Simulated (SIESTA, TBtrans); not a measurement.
# Green-function transport: 13 atomic layers of AlAs(001), As-terminated, between Pt(100) leads (relaxed at zero bias, lead layers held)

Which level of theory is enough for the transmission of 13 atomic layers of AlAs(001), As-terminated, between Pt(100) leads (relaxed at zero bias, lead layers held)? The current runs along the third cell vector; the first and last atoms are layers of the leads.

Program: SIESTA 5.4.2 and TBtrans 5.4.2. Level of theory: PBE, numerical atomic orbitals (DZP), PseudoDojo norm-conserving files converted to PSML; other levels are named step by step, in the first sound run; inputs show where later runs differ. Results are calculated unless marked as measured.

Most raw output is cut from this account.

### Step 1. Set-up

The cell holds 39 atoms: 26 Pt, 7 As and 6 Al. Its edges and angles: a = 3.970 Å, b = 3.970 Å, c = 44.773 Å, α = 90.0°, β = 90.0°, γ = 90.0°. Regions: left electrode layer, 8 atoms (8 Pt); scattering region, 23 atoms (10 Pt, 7 As and 6 Al); right electrode layer, 8 atoms (8 Pt). The structure's axis is c.

### Step 2. Relaxing the channel

The cell was put together by a script, and a conductance hangs on how the channel binds, so the channel relaxes first, in a cell of fixed length. The input lists the atoms that are held; the electrode layers are among them, since they must match the electrode run.

RELAX.fdf

```
SystemLabel RELAX
NumberOfAtoms 39
NumberOfSpecies 3
%block ChemicalSpeciesLabel
  1 78 Pt
  2 33 As
  3 13 Al
%endblock ChemicalSpeciesLabel
LatticeConstant 1.0 Ang
%block LatticeVectors
  3.970000 0.000000 0.000000
  0.000000 3.970000 0.000000
  0.000000 0.000000 44.772653
%endblock LatticeVectors
AtomicCoordinatesFormat Ang
%block AtomicCoordinatesAndAtomicSpecies
  0.000000 0.000000 0.992500 1
  1.985000 1.985000 0.992500 1
  1.985000 0.000000 2.977500 1
  0.000000 1.985000 2.977500 1
  0.000000 0.000000 4.962500 1
  1.985000 1.985000 4.962500 1
  1.985000 0.000000 6.947500 1
  0.000000 1.985000 6.947500 1
  0.000000 0.000000 8.932500 1
  1.985000 1.985000 8.932500 1
  1.985000 0.000000 10.917500 1
  0.000000 1.985000 10.917500 1
  0.000000 0.000000 12.642804 2
  1.985000 0.000000 14.101308 3
  1.985000 1.985000 15.559812 2
  0.000000 1.985000 17.018316 3
  0.000000 0.000000 18.476819 2
  1.985000 0.000000 19.935323 3
  1.985000 1.985000 21.393827 2
  0.000000 1.985000 22.852330 3
  0.000000 0.000000 24.310834 2
  1.985000 0.000000 25.769338 3
  1.985000 1.985000 27.227842 2
  0.000000 1.985000 28.686345 3
  0.000000 0.000000 30.144849 2
  1.985000 0.000000 31.870153 1
  0.000000 1.985000 31.870153 1
  0.000000 0.000000 33.855153 1
  1.985000 1.985000 33.855153 1
  1.985000 0.000000 35.840153 1
  0.000000 1.985000 35.840153 1
  0.000000 0.000000 37.825153 1
  1.985000 1.985000 37.825153 1
  1.985000 0.000000 39.810153 1
  0.000000 1.985000 39.810153 1
  0.000000 0.000000 41.795153 1
  1.985000 1.985000 41.795153 1
  1.985000 0.000000 43.780153 1
  0.000000 1.985000 43.780153 1
%endblock AtomicCoordinatesAndAtomicSpecies
XC.Functional GGA
XC.Authors PBE
PAO.BasisSize DZP
PAO.EnergyShift 0.01 Ry
PAO.SplitNorm 0.15
Mesh.Cutoff 200 Ry
ElectronicTemperature 1200 K
Spin non-polarized
MaxSCFIterations 100
SCF.MustConverge false
SCF.DM.Tolerance 0.001
SCF.H.Tolerance 0.01 eV
SCF.Mixer.Method Pulay
SCF.Mixer.Weight 0.1
SCF.Mixer.History 8
WriteMullikenPop 1
%block kgrid.MonkhorstPack
  4 0 0 0.0
  0 4 0 0.0
  0 0 1 0.0
%endblock kgrid.MonkhorstPack
Diag.ParallelOverK true
MD.TypeOfRun Broyden
MD.Steps 14
MD.MaxForceTol 0.1 eV/Ang
MD.MaxDispl 0.15 Ang
Geometry.Must.Converge false
WriteForces true
WriteMDXmol true
%block Geometry.Constraints
  atom [1 -- 8]
  atom [32 -- 39]
%endblock Geometry.Constraints
```

Started as:

```sh
OMP_NUM_THREADS=1 mpirun -n 4 siesta RELAX.fdf > relax.out
```

Elapsed: 10 min, on 4 MPI ranks of Arm Neoverse V2, shared host; peak memory 1.4 GiB.

Step by step:

| step | energy less that of the first step (eV) |
| --- | --- |
| 1 | 0.0000 |
| 2 | -0.0900 |
| 3 | -0.1930 |
| 4 | -0.2163 |
| 5 | -0.2165 |

The atoms that moved most (Å):

| atom | dx | dy | dz | length |
| --- | --- | --- | --- | --- |
| Pt12 | 0.000 | 0.000 | 0.104 | 0.104 |
| Pt26 | 0.000 | 0.000 | -0.102 | 0.102 |
| Pt27 | 0.000 | 0.000 | 0.056 | 0.056 |
| Pt11 | 0.000 | 0.000 | -0.054 | 0.054 |
| Pt29 | 0.000 | 0.000 | 0.038 | 0.038 |
| As25 | 0.000 | 0.000 | 0.033 | 0.033 |
| As13 | 0.000 | 0.000 | -0.032 | 0.032 |
| Pt10 | 0.000 | 0.000 | -0.031 | 0.031 |

Final coordinates:

```cif
data_structure
_symmetry_space_group_name_H-M 'P 1'
_symmetry_Int_Tables_number 1
_cell_length_a 3.9700
_cell_length_b 3.9700
_cell_length_c 44.7727
_cell_angle_alpha 90.000
_cell_angle_beta 90.000
_cell_angle_gamma 90.000
_cell_volume 705.66
loop_
_atom_site_label
_atom_site_type_symbol
_atom_site_fract_x
_atom_site_fract_y
_atom_site_fract_z
_atom_site_occupancy
Pt1 Pt 0.00000 0.00000 0.02217 1
Pt2 Pt 0.50000 0.50000 0.02217 1
Pt3 Pt 0.50000 0.00000 0.06650 1
Pt4 Pt 0.00000 0.50000 0.06650 1
Pt5 Pt 0.00000 0.00000 0.11084 1
Pt6 Pt 0.50000 0.50000 0.11084 1
Pt7 Pt 0.50000 0.00000 0.15517 1
Pt8 Pt 0.00000 0.50000 0.15517 1
Pt9 Pt 0.00000 0.00000 0.20006 1
Pt10 Pt 0.50000 0.50000 0.19881 1
Pt11 Pt 0.50000 0.00000 0.24264 1
Pt12 Pt 0.00000 0.50000 0.24616 1
As13 As 0.00000 0.00000 0.28165 1
Al14 Al 0.50000 0.00000 0.31475 1
As15 As 0.50000 0.50000 0.34728 1
Al16 Al 0.00000 0.50000 0.38007 1
As17 As 0.00000 0.00000 0.41269 1
Al18 Al 0.50000 0.00000 0.44528 1
As19 As 0.50000 0.50000 0.47784 1
Al20 Al 0.00000 0.50000 0.51040 1
As21 As 0.00000 0.00000 0.54299 1
Al22 Al 0.50000 0.00000 0.57560 1
As23 As 0.50000 0.50000 0.60840 1
Al24 Al 0.00000 0.50000 0.64093 1
As25 As 0.00000 0.00000 0.67402 1
Pt26 Pt 0.50000 0.00000 0.70954 1
Pt27 Pt 0.00000 0.50000 0.71308 1
Pt28 Pt 0.00000 0.00000 0.75574 1
Pt29 Pt 0.50000 0.50000 0.75700 1
Pt30 Pt 0.50000 0.00000 0.80091 1
Pt31 Pt 0.00000 0.50000 0.80048 1
Pt32 Pt 0.00000 0.00000 0.84483 1
Pt33 Pt 0.50000 0.50000 0.84483 1
Pt34 Pt 0.50000 0.00000 0.88916 1
Pt35 Pt 0.00000 0.50000 0.88916 1
Pt36 Pt 0.00000 0.00000 0.93350 1
Pt37 Pt 0.50000 0.50000 0.93350 1
Pt38 Pt 0.50000 0.00000 0.97783 1
Pt39 Pt 0.00000 0.50000 0.97783 1
```

This step gave:

| Item | Value |
| --- | --- |
| free energy | -112943.0347 eV |
| Fermi energy | -2.754 eV |
| orbitals | 698 |
| largest force component on a free atom | 0.09018 eV/Å |
| geometry steps | 6 |

The path lists 5 of the run's 6 geometries; the energy of the last one is missing from the table. From the first geometry to the last the energy changes by -0.220 eV.

### Step 3. Bulk run of the lead

This step: PBE, numerical atomic orbitals (DZP), PseudoDojo norm-conserving files converted to PSML; periodic bulk run (SIESTA 5.4.2).

System of this step: principal layer of the lead. The cell holds 8 atoms: 8 Pt. Its edges and angles: a = 3.970 Å, b = 3.970 Å, c = 7.940 Å, α = 90.0°, β = 90.0°, γ = 90.0°. The structure's axis is c.

First the electrode alone: a periodic run of one principal layer, saved for the self-energies. Its Fermi level is the reference for all that follows.

ELEC.fdf

```
SystemLabel ELEC
NumberOfAtoms 8
NumberOfSpecies 3
%block ChemicalSpeciesLabel
  1 78 Pt
  2 33 As
  3 13 Al
%endblock ChemicalSpeciesLabel
LatticeConstant 1.0 Ang
%block LatticeVectors
  3.970000 0.000000 0.000000
  0.000000 3.970000 0.000000
  0.000000 0.000000 7.940000
%endblock LatticeVectors
AtomicCoordinatesFormat Ang
%block AtomicCoordinatesAndAtomicSpecies
  0.000000 0.000000 0.992500 1
  1.985000 1.985000 0.992500 1
  1.985000 0.000000 2.977500 1
  0.000000 1.985000 2.977500 1
  0.000000 0.000000 4.962500 1
  1.985000 1.985000 4.962500 1
  1.985000 0.000000 6.947500 1
  0.000000 1.985000 6.947500 1
%endblock AtomicCoordinatesAndAtomicSpecies
XC.Functional GGA
XC.Authors PBE
PAO.BasisSize DZP
PAO.EnergyShift 0.01 Ry
PAO.SplitNorm 0.15
Mesh.Cutoff 300 Ry
ElectronicTemperature 300 K
Spin non-polarized
MaxSCFIterations 200
SCF.MustConverge true
SCF.DM.Tolerance 0.0001
SCF.H.Tolerance 0.001 eV
SCF.Mixer.Method Pulay
SCF.Mixer.Weight 0.05
SCF.Mixer.History 10
WriteMullikenPop 1
%block kgrid.MonkhorstPack
  8 0 0 0.0
  0 8 0 0.0
  0 0 12 0.0
%endblock kgrid.MonkhorstPack
Diag.ParallelOverK true
TS.HS.Save true
TS.DE.Save true
```

Started as:

```sh
OMP_NUM_THREADS=1 mpirun -n 4 siesta ELEC.fdf > periodic.lead.out
```

Wall time 21 s (4 MPI ranks); peak memory 0.83 GiB.

Numbers from this step:

| Quantity | Value |
| --- | --- |
| free energy | -28419.9113 eV |
| Fermi energy | -2.060 eV |
| orbitals | 152 |
| largest coupling past the next principal layer | 0 eV |

SIESTA lists orbital radii in bohr. The longest on the lead's atoms, 6.39 bohr, is 3.38 Å, so two such orbitals overlap up to 6.77 Å; the nearest atoms of layers two apart are 10.12 Å apart. The projectors of the pseudopotentials let the Hamiltonian reach a little farther than the overlap.

A principal layer may touch only the next one. The stored Hamiltonian has no element past the next layer.

### Step 4. Self-consistent junction, 0 V, case PBE, DZP, periodic

This step: PBE, numerical atomic orbitals (DZP), PseudoDojo norm-conserving files converted to PSML; periodic run of the junction (SIESTA 5.4.2).

System of this step: 13 atomic layers of AlAs(001), As-terminated, between Pt(100) leads as built, then relaxed. The cell holds 39 atoms: 26 Pt, 7 As and 6 Al. Cell: a = 3.970 Å, b = 3.970 Å, c = 44.773 Å, α = 90.0°, β = 90.0°, γ = 90.0°. Regions: left electrode layer, 8 atoms (8 Pt); scattering region, 23 atoms (10 Pt, 7 As and 6 Al); right electrode layer, 8 atoms (8 Pt). The structure's axis is c.

The junction runs as a periodic cell, and its Hamiltonian is saved for the transmission.

DEV.fdf

```
SystemLabel DEV
NumberOfAtoms 39
NumberOfSpecies 3
%block ChemicalSpeciesLabel
  1 78 Pt
  2 33 As
  3 13 Al
%endblock ChemicalSpeciesLabel
LatticeConstant 1.0 Ang
%block LatticeVectors
  3.970000 0.000000 0.000000
  0.000000 3.970000 0.000000
  0.000000 0.000000 44.772653
%endblock LatticeVectors
AtomicCoordinatesFormat Ang
%block AtomicCoordinatesAndAtomicSpecies
  0.000000 0.000000 0.992500 1
  1.985000 1.985000 0.992500 1
  1.985000 0.000000 2.977500 1
  0.000000 1.985000 2.977500 1
  0.000000 0.000000 4.962500 1
  1.985000 1.985000 4.962500 1
  1.985000 0.000000 6.947500 1
  0.000000 1.985000 6.947500 1
  0.000000 -0.000000 8.957172 1
  1.985000 1.985000 8.901261 1
  1.985000 0.000000 10.863783 1
  0.000000 1.985000 11.021444 1
  -0.000000 0.000000 12.610346 2
  1.985000 0.000000 14.091992 3
  1.985000 1.985000 15.548486 2
  0.000000 1.985000 17.016815 3
  -0.000000 -0.000000 18.477160 2
  1.985000 -0.000000 19.936164 3
  1.985000 1.985000 21.394086 2
  -0.000000 1.985000 22.851859 3
  0.000000 0.000000 24.311000 2
  1.985000 0.000000 25.771186 3
  1.985000 1.985000 27.239599 2
  0.000000 1.985000 28.695956 3
  0.000000 0.000000 30.177688 2
  1.985000 -0.000000 31.768031 1
  0.000000 1.985000 31.926577 1
  0.000000 0.000000 33.836434 1
  1.985000 1.985000 33.893010 1
  1.985000 0.000000 35.858848 1
  0.000000 1.985000 35.839665 1
  0.000000 0.000000 37.825153 1
  1.985000 1.985000 37.825153 1
  1.985000 0.000000 39.810153 1
  0.000000 1.985000 39.810153 1
  0.000000 0.000000 41.795153 1
  1.985000 1.985000 41.795153 1
  1.985000 0.000000 43.780153 1
  0.000000 1.985000 43.780153 1
%endblock AtomicCoordinatesAndAtomicSpecies
XC.Functional GGA
XC.Authors PBE
PAO.BasisSize DZP
PAO.EnergyShift 0.01 Ry
PAO.SplitNorm 0.15
Mesh.Cutoff 300 Ry
ElectronicTemperature 300 K
Spin non-polarized
MaxSCFIterations 200
SCF.MustConverge true
SCF.DM.Tolerance 0.0001
SCF.H.Tolerance 0.001 eV
SCF.Mixer.Method Pulay
SCF.Mixer.Weight 0.05
SCF.Mixer.History 10
WriteMullikenPop 1
%block kgrid.MonkhorstPack
  8 0 0 0.0
  0 8 0 0.0
  0 0 2 0.0
%endblock kgrid.MonkhorstPack
%block TS.Elecs
  Left
  Right
%endblock TS.Elecs
%block TS.Elec.Left
  HS ELEC.TSHS
  DM-init bulk
  chemical-potential Left
  semi-inf-direction -A3
  electrode-position 1
  bulk true
  Eta 0.0001 eV
  Out-of-core false
  tbt.Out-of-core false
%endblock TS.Elec.Left
%block TS.Elec.Right
  HS ELEC.TSHS
  DM-init bulk
  chemical-potential Right
  semi-inf-direction +A3
  electrode-position end -1
  bulk true
  Eta 0.0001 eV
  Out-of-core false
  tbt.Out-of-core false
%endblock TS.Elec.Right
%block TS.ChemPots
  Left
  Right
%endblock TS.ChemPots
%block TS.ChemPot.Left
  mu V/2
  contour.eq
    begin
      C-Left
      T-Left
    end
%endblock TS.ChemPot.Left
%block TS.Contour.C-Left
  part circle
  from -120.0 eV + V/2 to -10 kT + V/2
  points 40
  method g-legendre
%endblock TS.Contour.C-Left
%block TS.Contour.T-Left
  part tail
  from prev to inf
  points 10
  method g-fermi
%endblock TS.Contour.T-Left
%block TS.ChemPot.Right
  mu -V/2
  contour.eq
    begin
      C-Right
      T-Right
    end
%endblock TS.ChemPot.Right
%block TS.Contour.C-Right
  part circle
  from -120.0 eV - V/2 to -10 kT - V/2
  points 40
  method g-legendre
%endblock TS.Contour.C-Right
%block TS.Contour.T-Right
  part tail
  from prev to inf
  points 10
  method g-fermi
%endblock TS.Contour.T-Right
TS.Elecs.Neglect.Principal true
TS.Contours.Eq.Pole 2.5 eV
%block TS.Contours.nEq
  neq
%endblock TS.Contours.nEq
%block TS.Contour.nEq.neq
  part line
  from -|V|/2 - 5 kT to |V|/2 + 5 kT
  delta 0.02 eV
  method mid-rule
%endblock TS.Contour.nEq.neq
Diag.ParallelOverK true
SaveElectrostaticPotential true
DM.UseSaveDM true
SolutionMethod diagon
TS.HS.Save true
```

Started as:

```sh
OMP_NUM_THREADS=1 mpirun -n 4 siesta DEV.fdf > periodic.scf0.out
```

Elapsed: 14 min, on 4 MPI ranks; peak memory 1.7 GiB.

This step gave:

```yaml
free_energy: -112942.5401 eV
fermi_energy: -2.745 eV
orbitals: 698
lead_step: 0.003627 eV
```

This run is periodic; the leads' self-energies come in only at the next step. Counted from each run's Fermi level, the end layer's on-site energies lie 0.0036 eV from those of the bulk electrode, a small step on average.

### Step 5. T(E) at 0 V, case PBE, DZP, periodic

This step: PBE, numerical atomic orbitals (DZP), PseudoDojo norm-conserving files converted to PSML; Hamiltonian of the periodic cell between leads' self-energies (TBtrans 5.4.2).

T(E) comes from the Green function of the saved Hamiltonian with both leads attached, energy by energy.

TBT.fdf

```
TS.Voltage 0 eV
TBT.HS DEV.TSHS
%block TBT.k
  14 0 0 0.0
  0 14 0 0.0
  0 0 1 0.0
%endblock TBT.k
%block TBT.Contour.line
  from -1.02 eV to 1.02 eV
  delta 0.04 eV
  method mid-rule
%endblock TBT.Contour.line
TBT.T.Bulk true
TBT.DOS.Gf true
TBT.T.Eig 0
TBT.Elecs.Eta 0.0001 eV
%include DEV.fdf
```

Started as:

```sh
OMP_NUM_THREADS=1 mpirun -n 4 tbtrans TBT.fdf > periodic.tbt0.out
```

It took 7.1 min on 4 MPI ranks; peak memory 0.24 GiB.

Numbers from this step:

| Item | Value |
| --- | --- |
| transmission at the Fermi level | 0.002659 |
| open channels of the lead | 4.118 |
| conductance | 0.002131 G₀ |
| conductance per area | 1.05e12 S/m² |

One spin. The transmission by energy, zero at the Fermi level:

| energy (eV) | transmission |
| --- | --- |
| -1.000 | 0.00307 |
| -0.920 | 0.00219 |
| -0.880 | 0.00185 |
| -0.800 | 0.00151 |
| -0.720 | 0.00134 |
| -0.640 | 0.00134 |
| -0.600 | 0.00128 |
| -0.520 | 0.00126 |
| -0.440 | 0.00128 |
| -0.360 | 0.00141 |
| -0.320 | 0.00166 |
| -0.240 | 0.00180 |
| -0.160 | 0.00174 |
| -0.120 | 0.00190 |
| -0.040 | 0.00173 |
| 0.000 | 0.00266 |
| 0.040 | 0.00183 |
| 0.120 | 0.00207 |
| 0.160 | 0.00598 |
| 0.240 | 0.00494 |
| 0.320 | 0.00415 |
| 0.360 | 0.00365 |
| 0.440 | 0.00389 |
| 0.520 | 0.00552 |
| 0.600 | 0.0122 |
| 0.640 | 0.0159 |
| 0.720 | 0.0344 |
| 0.800 | 0.0394 |
| 0.880 | 0.0541 |
| 0.920 | 0.0400 |
| 1.000 | 0.0288 |

At the mean Fermi level; k in fractions of b1, b2. Transmission by k, the first 40 of 100 rows:

| k1 | k2 | weight | t |
| --- | --- | --- | --- |
| -0.4286 | 0 | 0.0102 | 0.005145 |
| -0.3571 | 0 | 0.0102 | 0.003639 |
| -0.2857 | 0 | 0.0102 | 0.003807 |
| -0.2143 | 0 | 0.0102 | 0.004391 |
| -0.1429 | 0 | 0.0102 | 0.002762 |
| -0.07143 | 0 | 0.0102 | 0.01332 |
| 0 | 0 | 0.005102 | 0.018 |
| 0.5 | 0 | 0.005102 | 0.005078 |
| -0.4286 | 0.07143 | 0.0102 | 0.003946 |
| -0.3571 | 0.07143 | 0.0102 | 0.002912 |
| -0.2857 | 0.07143 | 0.0102 | 0.001136 |
| -0.2143 | 0.07143 | 0.0102 | 0.005429 |
| -0.1429 | 0.07143 | 0.0102 | 0.02797 |
| -0.07143 | 0.07143 | 0.0102 | 3.17e-4 |
| 0 | 0.07143 | 0.0102 | 0.01215 |
| 0.07143 | 0.07143 | 0.0102 | 3.17e-4 |
| 0.1429 | 0.07143 | 0.0102 | 0.02797 |
| 0.2143 | 0.07143 | 0.0102 | 0.005429 |
| 0.2857 | 0.07143 | 0.0102 | 0.001136 |
| 0.3571 | 0.07143 | 0.0102 | 0.002912 |
| 0.4286 | 0.07143 | 0.0102 | 0.003946 |
| 0.5 | 0.07143 | 0.0102 | 0.002373 |
| -0.4286 | 0.1429 | 0.0102 | 1.30e-4 |
| -0.3571 | 0.1429 | 0.0102 | 1.25e-4 |
| -0.2857 | 0.1429 | 0.0102 | 2.55e-4 |
| -0.2143 | 0.1429 | 0.0102 | 3.55e-4 |
| -0.1429 | 0.1429 | 0.0102 | 0.002336 |
| -0.07143 | 0.1429 | 0.0102 | 0.02139 |
| 0 | 0.1429 | 0.0102 | 0.002678 |
| 0.07143 | 0.1429 | 0.0102 | 0.02139 |
| 0.1429 | 0.1429 | 0.0102 | 0.002336 |
| 0.2143 | 0.1429 | 0.0102 | 3.55e-4 |
| 0.2857 | 0.1429 | 0.0102 | 2.55e-4 |
| 0.3571 | 0.1429 | 0.0102 | 1.25e-4 |
| 0.4286 | 0.1429 | 0.0102 | 1.30e-4 |
| 0.5 | 0.1429 | 0.0102 | 4.35e-5 |
| -0.4286 | 0.2143 | 0.0102 | 2.27e-6 |
| -0.3571 | 0.2143 | 0.0102 | 7.91e-5 |
| -0.2857 | 0.2143 | 0.0102 | 2.75e-4 |
| -0.2143 | 0.2143 | 0.0102 | 6.30e-4 |

Mulliken DOS an atom, one spin over height of the atomic layer and energy from the Fermi level.

Ten even steps from '_' (0.00 states/eV) to '@' (1.24 states/eV), each cell a mean:
```
......______________________........
......______________________........
......______________________........
......______________________........
......______________________........
......______________________........
::::..______________________..::::..
--::..______________________..::----
==--..______________________..--====
++--..______________________..--++**
**==..____________________....==**%%
##==....__________________....==##@@
%%==....__________________....==##@@
%%++....__________________....++##@@
##++....__________________....++**##
**==__..__________________..__==**++
**==__________________________==**++
**==__________________________==**++
++==__________________________==++==
++==__________________________==++==
++==__________________________==++==
++==________________________..++**++
```
Columns: height of the atomic layer (Å) from 8.93 to 35.8 (not evenly spaced); rows upwards: energy from the Fermi level (eV) from -1 to 1.

One spin. Table of open channels of the lead by energy, zero at the Fermi level:

energy (eV), open channels of the lead and a bar from the least value:
```
   -1.000       3.94 #####################
   -0.920       3.94 #####################
   -0.880       3.98 #####################
   -0.800       3.92 #####################
   -0.720       4.00 #####################
   -0.640       4.12 ######################
   -0.600       4.26 ########################
   -0.520       4.26 ########################
   -0.440       4.26 ########################
   -0.360       4.38 #########################
   -0.320       4.53 ##########################
   -0.240       4.79 ############################
   -0.160       4.99 ##############################
   -0.120       4.89 #############################
   -0.040       4.44 #########################
    0.000       4.12 ######################
    0.040       3.74 ###################
    0.120       3.07 #############
    0.160       2.80 ###########
    0.240       2.45 ########
    0.320       2.37 #######
    0.360       1.88 ###
    0.440       1.87 ###
    0.520       1.58 
    0.600       1.62 
    0.640       1.70 #
    0.720       1.78 ##
    0.800       1.70 #
    0.880       1.70 #
    0.920       1.70 #
    1.000       1.70 #
```

One spin; device region. Table of density of states, device by energy, zero at the Fermi level; read off at these points:

| energy (eV) | density of states, device (states/eV) |
| --- | --- |
| -1.000 | 7.82 |
| -0.920 | 6.45 |
| -0.800 | 6.48 |
| -0.720 | 6.71 |
| -0.600 | 7.43 |
| -0.520 | 7.74 |
| -0.440 | 7.45 |
| -0.320 | 9.39 |
| -0.240 | 9.97 |
| -0.200 | 10.8 |
| -0.160 | 10.2 |
| -0.040 | 8.67 |
| 0.000 | 9.16 |
| 0.040 | 7.49 |
| 0.080 | 8.34 |
| 0.160 | 7.05 |
| 0.240 | 6.02 |
| 0.320 | 5.29 |
| 0.440 | 3.03 |
| 0.520 | 2.74 |
| 0.600 | 2.59 |
| 0.720 | 3.02 |
| 0.800 | 2.90 |
| 0.920 | 2.58 |
| 1.000 | 2.38 |

The conductance is 0.00213 G0. That is a thermal mean; T at the Fermi level itself gives 0.00266 G0, and T(E) is not smooth near it. By hand: With G0 = 2e²/h = 77.48 µS, G = 0.00213 × 77.48 µS = 0.165 µS, a resistance of 6.06 MΩ a cell. Per area that is a resistance of 0.955 Ω µm². The largest transmission lies at k = (-0.14, 0.07), 0.028.

[end of part 1 of 2]

[Logs are printed without paths, hosts, clocks, repeated set-up lines and the standing remarks that a program may print on its own settings, such as how far it seeks lower states.]

[Hosts, paths, dates, database ids (printed as entryN), source tags and the programs' standing remarks are cut or masked in the printed files.]
